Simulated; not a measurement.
## Screened interactions in Tl2MoBr6 (started from the K2PtCl6 type) (Fm-3m)

Wanted: the parameters of a Hubbard-Kanamori model for Tl2MoBr6 (started from the K2PtCl6 type) (Fm-3m).

Main program and level: unnamed code; non-magnetic LDA, then constrained RPA, plane waves, PAW.

The structure was built from a prototype and need not be the compound's stable phase.

### 1. Set-up

It takes space group Fm-3m (No. 225, cubic). Conventional cell: a = 9.897 Å, b = 9.897 Å, c = 9.897 Å, α = 90.00°, β = 90.00°, γ = 90.00°. Tl has 12 Br at 3.50 Å nearest. Mo has 6 Br at 2.48 Å nearest. Br has 1 Mo at 2.48 Å nearest. Farther neighbours and most contacts between anions are not listed.

The structure was relaxed with LDA. The structure type comes from a generator and need not be one that this composition takes. The structure was generated from a model, not taken from a measurement. The runs that relaxed it are not among those shown. The program's search for lower electronic states was switched off, so nothing shows that the state found is the lowest. Spin-orbit coupling is left out unless a step names it. The default PAW set here is soft_2. Its files were made with PBE.

### 2. LDA bands and orbital weights

This step: DFT, LDA, plane waves, PAW.

The input, input.yaml:

```yaml
crystal:
  lattice:
    - [0.0, 4.94866847, 4.94866847]
    - [4.94866847, 0.0, 4.94866847]
    - [4.94866847, 4.94866847, 0.0]
  atoms:
    - { symbol: Tl, position: [0.25, 0.25, 0.25] }
    - { symbol: Tl, position: [0.75, 0.75, 0.75] }
    - { symbol: Mo, position: [0.0, 0.0, 0.0] }
    - { symbol: Br, position: [0.2505093822, 0.2505093822, 0.7494906178] }
    - { symbol: Br, position: [0.7494906178, 0.7494906178, 0.2505093822] }
    - { symbol: Br, position: [0.2505093822, 0.7494906178, 0.2505093822] }
    - { symbol: Br, position: [0.7494906178, 0.2505093822, 0.7494906178] }
    - { symbol: Br, position: [0.7494906178, 0.2505093822, 0.2505093822] }
    - { symbol: Br, position: [0.2505093822, 0.7494906178, 0.7494906178] }
kpoints:
  mp_grid: { grid: [4, 4, 4] }
  band_path:
    path:
      - [[0.0, 0.0, 0.0], [0.5, 0.0, 0.5], [0.625, 0.25, 0.625]]
      - [[0.375, 0.375, 0.75], [0.0, 0.0, 0.0], [0.5, 0.5, 0.5], [0.5, 0.25, 0.75], [0.5, 0.0, 0.5]]
    npoints: 10
hamiltonian:
  xc: lda
scf:
  occupations: { method: gaussian, width: 0.08 }
  n_extra_bands: 19
  max_iter: 150
  lower_state_search: "off"
output:
  eigenvalues: true
  forces: true
  stress: true
  fatbands: true
  write_density: true
  write_potential: true
  elf: true
  volumetric_format: npy
```

Launch:

```sh
> dft run input.yaml --threads 4 --pin off --max-ram 14745MiB --backend cpu --events-out ev --progress --plain --runs-dir out
```

Numbers of over 12 decimals in the logs are rounded to 6 here.

The program printed:

```text
scf.n_extra_bands = 19 over 41 filled bands (N_el = 82.0): the run solves 60 bands
Engine: dft, aarch64-unknown-linux-gnu
Pseudopotentials: kind: paw
Pseudopotential: Tl, paw, valence charge 13, recommended cutoff 420 eV (normal), Tl.paw
Pseudopotential: Mo, paw, valence charge 14, recommended cutoff 420 eV (normal), Mo.paw
Pseudopotential: Br, paw, valence charge 7, recommended cutoff 420 eV (normal), Br.paw
Functional definition: SPW92
  exchange = slater_x
  correlation = pw_c
Crystal: 9 atoms, lattice volume = 242.379 Å³
Basis set: ecut = 420 eV, 4693 PW (Γ)
Bands: 60, of which v1, the nominal top of the filled ones, is band 41 counted from 1 (40 counted from 0)
Symmetry: 48 space group operations
Space group: Fm-3m (ITA 225), of the structure as read, at distance tolerance 6.2e-5 Å
k-points: 8 of 64
Non-local potential: Tl, projectors of the file, l = 0: 2, l = 1: 2, l = 2: 2, l = 3: 1
Non-local potential: Mo, projectors of the file, l = 0: 3, l = 1: 2, l = 2: 2, l = 3: 1
Non-local potential: Br, projectors of the file, l = 0: 2, l = 1: 2, l = 2: 2
PAW form: soft (Blöchl's): semilocal exchange-correlation on the pseudo side does not see the compensation charge
PAW frozen core: Tl, regenerated for the run's functional, and the local potential with it (the file was generated under x = pbe(κ = 0.804, μ = 0.219515), c = pbe(β = 0.066725))
PAW frozen core: Mo, regenerated for the run's functional, and the local potential with it (the file was generated under x = pbe(κ = 0.804, μ = 0.219515), c = pbe(β = 0.066725))
PAW frozen core: Br, regenerated for the run's functional, and the local potential with it (the file was generated under x = pbe(κ = 0.804, μ = 0.219515), c = pbe(β = 0.066725))
PAW one-centre angular grid: Tl, 590 points (default); XC on 64 Gauss nodes
PAW one-centre angular grid: Mo, 590 points (default); XC on 64 Gauss nodes
PAW one-centre angular grid: Br, 110 points (default); XC on 64 Gauss nodes
Initial density: superposition of atomic densities (neutral atoms: chi_scale 0, normalization atom), corrected by the library's trained network
Initial wavefunctions: pseudopotential atomic-orbital guess
Functional: x = slater, c = lda
SCF iter   1: F=—  HF=-43304.540249 eV  |F-HF|=—  |Δ(HF+E_count)|=         —  Δρ=4.29e-3  dr2=2.94e-2  ethr=1.77e-3  ⟨swp⟩=7.2  Hψ=2185  notcnv=0  defer=62
preconditioner: auto → Kerker (q_TF=auto, 2.277 Å⁻¹)  [metal: Δε(μ)=0.026 eV  Ē_g=12.452 eV  σ=0.080 eV  W_gap=0.18  n_scr=58 (ndim 8)  ℏωp=20.5 eV  f_vac=0.002  D(μ)=11.41/eV (n_scr^D=112)]
SCF iter   2: F=—  HF=-43304.540813 eV  |F-HF|=—  |Δ(HF+E_count)|=   5.64e-4  Δρ=2.38e-3  dr2=9.74e-3  ethr=3.58e-5  ⟨swp⟩=2.1  Hψ=830  notcnv=0  defer=69
SCF iter   3: F=—  HF=-43304.538805 eV  |F-HF|=—  |Δ(HF+E_count)|=   2.01e-3  Δρ=5.42e-4  dr2=1.07e-3  ethr=1.19e-5  ⟨swp⟩=2.0  Hψ=492  notcnv=0  defer=69
SCF iter   4: F=—  HF=-43304.538637 eV  |F-HF|=—  |Δ(HF+E_count)|=   1.69e-4  Δρ=1.35e-4  dr2=1.35e-4  ethr=1.30e-6  ⟨swp⟩=2.2  Hψ=587  notcnv=0  defer=69
SCF iter   5: F=—  HF=-43304.538611 eV  |F-HF|=—  |Δ(HF+E_count)|=   2.60e-5  Δρ=4.01e-5  dr2=1.22e-5  ethr=1.64e-7  ⟨swp⟩=2.4  Hψ=637  notcnv=0  defer=69
SCF iter   6: F=—  HF=-43304.538450 eV  |F-HF|=—  |Δ(HF+E_count)|=   1.61e-4  Δρ=1.28e-5  dr2=8.12e-7  ethr=1.48e-8  ⟨swp⟩=2.2  Hψ=605  notcnv=0  defer=69
SCF iter   7: F=—  HF=-43304.538449 eV  |F-HF|=—  |Δ(HF+E_count)|=   2.89e-7  Δρ=3.62e-6  dr2=1.12e-7  ethr=1.22e-10  ⟨swp⟩=19.9  Hψ=4207  notcnv=0
SCF iter   8: F=-43304.538449 eV  HF=-43304.538449 eV  |F-HF|=1.19e-8  |Δ(HF+E_count)|=   1.79e-8  Δρ=1.51e-6  dr2=2.15e-8  ethr=1.22e-10  ⟨swp⟩=8.0  Hψ=2565  notcnv=0
SCF 1 converged in 8 iterations: F = -43304.538449 eV  dr2 = 2.15e-8
  greatest PAW one-centre occupation: 0.999 electrons in one spin orbital (limit 2), on the Mo atom at site 2 (counted from 0), in its partial waves of l = 0
NSCF: frozen V_eff on 62 k-points
SCF converged after 8 iterations
Free energy (F): -43304.538449 eV
Harris-Foulkes:  -43304.538449 eV  (|F-HF|=1.19e-8)
Internal energy: -43304.501953 eV  (E = F + TS)
E sigma→0 (E₀):  -43304.520201 eV
Entropy (-TS):   -0.036497 eV (-4.055 meV/atom)
Fermi energy:    6.720814 eV
--- Per-component energies (eV) ---
  E_band       = -333.738855
  E_kinetic    = 1908.214272
  E_local      = -4933.297235  (includes V_loc(G=0)·N_el)
  E_nonlocal   = 1224.099663
  E_hartree    = 1686.962473
  E_xc         = -2206.720377
  E_vxc        = -1142.378594  (∫ρ·V_xc dr)
  E_paw        = -35786.642294  (= ΣΔE_a)
  E_vpaw       = -764.297756  (= ΣTr[D̂ρ^β])
  E_aug_tail   = 0.000111  (compensation charges beyond the density's cutoff)
  E_ewald      = -5198.547329
  E_core_change = 1.428762  (= ΣΔE_core)
  E_smearing   = -0.036497  (= −TS)
  E_closure    = -0.000000  (closes the sum)
  Σ components = -43304.538449   (vs F -43304.538449, Δ=0.00e0)
--- Forces (eV/Å), atoms counted from 1 ---
  atom   1  Tl     0.00000000    -0.00000000     0.00000000
  atom   2  Tl    -0.00000000     0.00000000    -0.00000000
  atom   3  Mo     0.00000000    -0.00000000    -0.00000000
  atom   4  Br     0.00000000    -0.00000000    -0.00983185
  atom   5  Br     0.00000000     0.00000000     0.00983185
  atom   6  Br     0.00000000    -0.00983185    -0.00000000
  atom   7  Br    -0.00000000     0.00983185    -0.00000000
  atom   8  Br    -0.00983185    -0.00000000     0.00000000
  atom   9  Br     0.00983185     0.00000000    -0.00000000
  max |Σ_I F_I| component: 5.03e-17 eV/Å
--- Stress (GPa, compression-positive) ---
       -0.006946       0.000000      -0.000000
       -0.000000      -0.006946      -0.000000
        0.000000      -0.000000      -0.006946
  P = ⅓ Tr σ = -0.0069 GPa (-0.069 kbar)
--- Band table (eV; the first three rows and the last of 8) ---
  k-point 0: bands = [... 37 lower, 5.3799, 5.3799, 5.3799, 6.2550, 6.2550, 6.2550, 10.0377, 10.0377, ... 15 higher]
  k-point 1: bands = [... 37 lower, 5.0781, 5.0781, 5.1794, 6.5223, 6.5223, 6.5383, 9.7127, 9.7127, ... 15 higher]
  k-point 2: bands = [... 37 lower, 4.7999, 4.9722, 4.9722, 6.7122, 6.7122, 6.8201, 8.8785, 9.0789, ... 15 higher]
  k-point 7: bands = [... 37 lower, 4.5624, 4.8584, 4.8584, 6.9870, 6.9870, 7.2212, 8.8252, 9.2608, ... 15 higher]
```

The job ended after 15 s (4 threads of Arm Neoverse V1, shared host; peak memory 0.86 GiB).

In the SCF lines HF is the Harris–Foulkes energy and dr2 the Hartree energy of the density residual, in eV; the loop may stop once dr2 is under the threshold and the program's other checks hold. Hψ counts applications of the Hamiltonian.

Numbers from this step:

```yaml
pressure: -0.006946 GPa
```

The electronic bands at the labelled points (eV, zero at the Fermi level):

```csv
point,band 38,band 39,band 40,band 41,band 42,band 43,band 44,band 45
Γ,-1.34,-1.34,-1.34,-0.47,-0.47,-0.47,3.32,3.32
halfway,-1.90,-1.90,-1.33,-0.36,0.06,0.06,2.40,3.00
X,-1.92,-1.74,-1.33,-0.10,0.51,0.51,1.66,1.78
halfway,-1.90,-1.80,-1.40,-0.04,0.48,0.50,1.75,1.92
U,-1.98,-1.87,-1.60,0.04,0.40,0.47,2.00,2.29
jump to K,-1.98,-1.87,-1.60,0.04,0.40,0.47,2.00,2.29
halfway,-1.78,-1.75,-1.59,-0.09,-0.08,-0.05,2.79,2.92
Γ,-1.34,-1.34,-1.34,-0.47,-0.47,-0.47,3.32,3.32
halfway,-1.64,-1.64,-1.54,-0.20,-0.20,-0.18,2.99,2.99
L,-1.92,-1.75,-1.75,-0.01,-0.01,0.10,2.16,2.36
halfway,-1.96,-1.93,-1.88,0.10,0.15,0.34,2.39,2.44
W,-2.16,-1.86,-1.86,0.27,0.27,0.50,2.10,2.54
halfway,-2.06,-1.85,-1.48,0.03,0.45,0.50,1.84,2.04
X,-1.92,-1.74,-1.33,-0.10,0.51,0.51,1.66,1.78
```

Of the projections kept (Mo 4d, Br 4p), the largest for each band there; the rest of the weight can lie on other orbitals:

```csv
point,band 38,band 39,band 40,band 41,band 42,band 43,band 44,band 45
Γ,Br 4p 1.00,Br 4p 1.00,Br 4p 1.00,Mo 4d 0.80,Mo 4d 0.80,Mo 4d 0.80,Mo 4d 0.48,Mo 4d 0.48
X,Br 4p 0.99,Br 4p 0.67,Br 4p 1.00,Mo 4d 0.68,Mo 4d 0.66,Mo 4d 0.66,Mo 4d 0.28,Mo 4d 0.29
U,Br 4p 0.65,Br 4p 0.99,Br 4p 0.99,Mo 4d 0.66,Mo 4d 0.67,Mo 4d 0.64,Mo 4d 0.44,Mo 4d 0.10
K,Br 4p 0.65,Br 4p 0.99,Br 4p 0.99,Mo 4d 0.66,Mo 4d 0.67,Mo 4d 0.64,Mo 4d 0.44,Mo 4d 0.10
Γ,Br 4p 1.00,Br 4p 1.00,Br 4p 1.00,Mo 4d 0.80,Mo 4d 0.80,Mo 4d 0.80,Mo 4d 0.48,Mo 4d 0.48
L,Br 4p 1.00,Br 4p 0.98,Br 4p 0.98,Mo 4d 0.72,Mo 4d 0.72,Mo 4d 0.60,Br 4p 0.03,Br 4p 0.05
```

ELF in the ac plane of the conventional cell at fractional y = 0.000, with atoms of Mo and Br within 0.2 Å of it. It is the smooth field of the valence electrons, not physical close to the nuclei.

Ten even steps from '_' (0.01) to '@' (0.87), each cell a mean:
```
**##==--%%%%::..**@@%%--________..**@@%%--..++@@**--**##
**++::--##@@%%%%@@@@++..__________--##@@@@%%@@%%==::==**
----::::--**%%@@%%++....--++**==::..--##@@@@##==::::----
%%%%**--....--==--....++%%@@@@@@##--..::====::....==##%%
++%%@@**::________..++@@@@##++%%@@##::________..==%%@@**
__==@@%%==________::##@@%%..__==@@%%==________::##@@##..
..**@@%%==________..**@@%%::..++@@%%--________::**@@%%--
%%@@@@**..__....____--##@@%%%%@@%%++..__........--%%@@%%
%%##++....==****==::..--++******==::..--**##++::..--**%%
--::__..++%%@@@@%%**--..::------::::==%%@@@@@@##--__..--
______==%%@@##++%%%%++::++######----##@@****%%@@**::____
____..**@@##..__==@@**--##**++##++==%%##..__==@@%%--____
____..**@@%%--..++@@**--**##**##==--%%%%::..**@@%%--____
______--##@@@@%%@@%%==::==****++::--##@@%%%%@@@@++..____
**==::..--##@@@@##==::::--------::::--**%%@@%%++....--++
@@@@##--..::====::....==##%%%%%%**--....--==--....++%%@@
++%%@@##::________..==%%@@**++%%@@**::________..++@@@@##
__==@@%%==________::##@@##..__==@@%%==________::##@@%%..
..++@@%%--________::**@@%%--..**@@%%==________..**@@%%::
%%@@%%++..__........--%%@@%%%%@@@@**..__....____--##@@%%
****==::..--**##++::..--**%%%%##++....==****==::..--++**
----::::==%%@@@@@@##--__..----::__..++%%@@@@%%**--..::--
####----##@@****%%@@**::__________==%%@@##++%%%%++::++##
++##++==%%##..__==@@%%--________..**@@##..__==@@**--##**
```
Columns run along a (9.9 Å), rows up along c (9.9 Å), edges of the conventional cell, whose origin can differ from the input's. Atoms in or near the plane, at fractional coordinates: Mo at (0.00, 0.00), Mo at (0.50, 0.50), Br at (0.00, 0.25), Br at (0.50, 0.75), Br at (0.50, 0.25), Br at (0.00, 0.75), Br at (0.25, 0.00), Br at (0.75, 0.50), Br at (0.75, 0.00), Br at (0.25, 0.50).

Valence density in the ac plane of the conventional cell at fractional y = 0.000, with atoms of Mo and Br within 0.2 Å of it. It is the smooth field of the valence electrons, not physical close to the nuclei.

Values in e/Å³, 13 rows by 16 columns, each cell a mean:
```
4.1 1.0 0.6 0.9 0.9 0.6 0.1 0.0 0.0 0.1 0.4 0.9 0.9 0.7 0.6 3.4
0.6 0.3 0.2 0.3 0.3 0.1 0.1 0.2 0.3 0.1 0.1 0.3 0.3 0.2 0.2 0.5
0.9 0.6 0.1 0.0 0.0 0.1 0.4 0.9 0.9 0.6 0.1 0.0 0.0 0.1 0.4 1.0
0.8 0.7 0.1 0.0 0.0 0.1 0.5 0.9 0.8 0.7 0.1 0.0 0.0 0.1 0.5 0.9
0.5 0.2 0.1 0.1 0.2 0.1 0.2 0.6 0.7 0.3 0.1 0.1 0.2 0.1 0.2 0.4
0.0 0.1 0.3 0.9 0.9 0.5 0.4 2.1 2.6 0.7 0.4 0.9 0.9 0.5 0.1 0.0
0.0 0.1 0.5 0.9 0.7 0.9 0.9 5.0 5.8 1.5 0.7 0.9 0.7 0.8 0.1 0.0
0.1 0.1 0.2 0.7 0.8 0.4 0.3 1.3 1.6 0.4 0.3 0.7 0.8 0.3 0.1 0.1
0.7 0.3 0.1 0.1 0.1 0.1 0.3 0.8 0.9 0.4 0.1 0.1 0.1 0.1 0.2 0.6
0.7 0.8 0.1 0.0 0.0 0.1 0.6 0.9 0.7 0.8 0.1 0.0 0.0 0.1 0.6 0.9
1.0 0.5 0.1 0.1 0.1 0.1 0.3 0.9 0.9 0.5 0.1 0.1 0.1 0.1 0.4 0.9
0.8 0.3 0.2 0.4 0.5 0.2 0.1 0.1 0.2 0.1 0.2 0.4 0.5 0.3 0.2 0.7
5.1 1.3 0.7 0.9 0.8 0.7 0.1 0.0 0.0 0.1 0.5 0.9 0.8 0.8 0.8 4.3
```
Columns run along a (9.9 Å), rows up along c (9.9 Å), edges of the conventional cell, whose origin can differ from the input's. Atoms in or near the plane, at fractional coordinates: Mo at (0.00, 0.00), Mo at (0.50, 0.50), Br at (0.00, 0.25), Br at (0.50, 0.75), Br at (0.50, 0.25), Br at (0.00, 0.75), Br at (0.25, 0.00), Br at (0.75, 0.50), Br at (0.75, 0.00), Br at (0.25, 0.50).

(Part 1 of 2 ends here.)

[Paths, hosts, dates, memory and timing lines, banners, echoed tables and standing remarks are left out of the program output.]

[Logs are printed without paths, hosts, clocks, repeated set-up lines and the standing remarks that a program may print on its own settings, such as how far it seeks lower states.]

[Runs of the session that timed out or met a known fault of the program may be left out.]

[Hosts, paths, dates, database ids (printed as entryN), source tags and the programs' standing remarks are cut or masked in the printed files.]
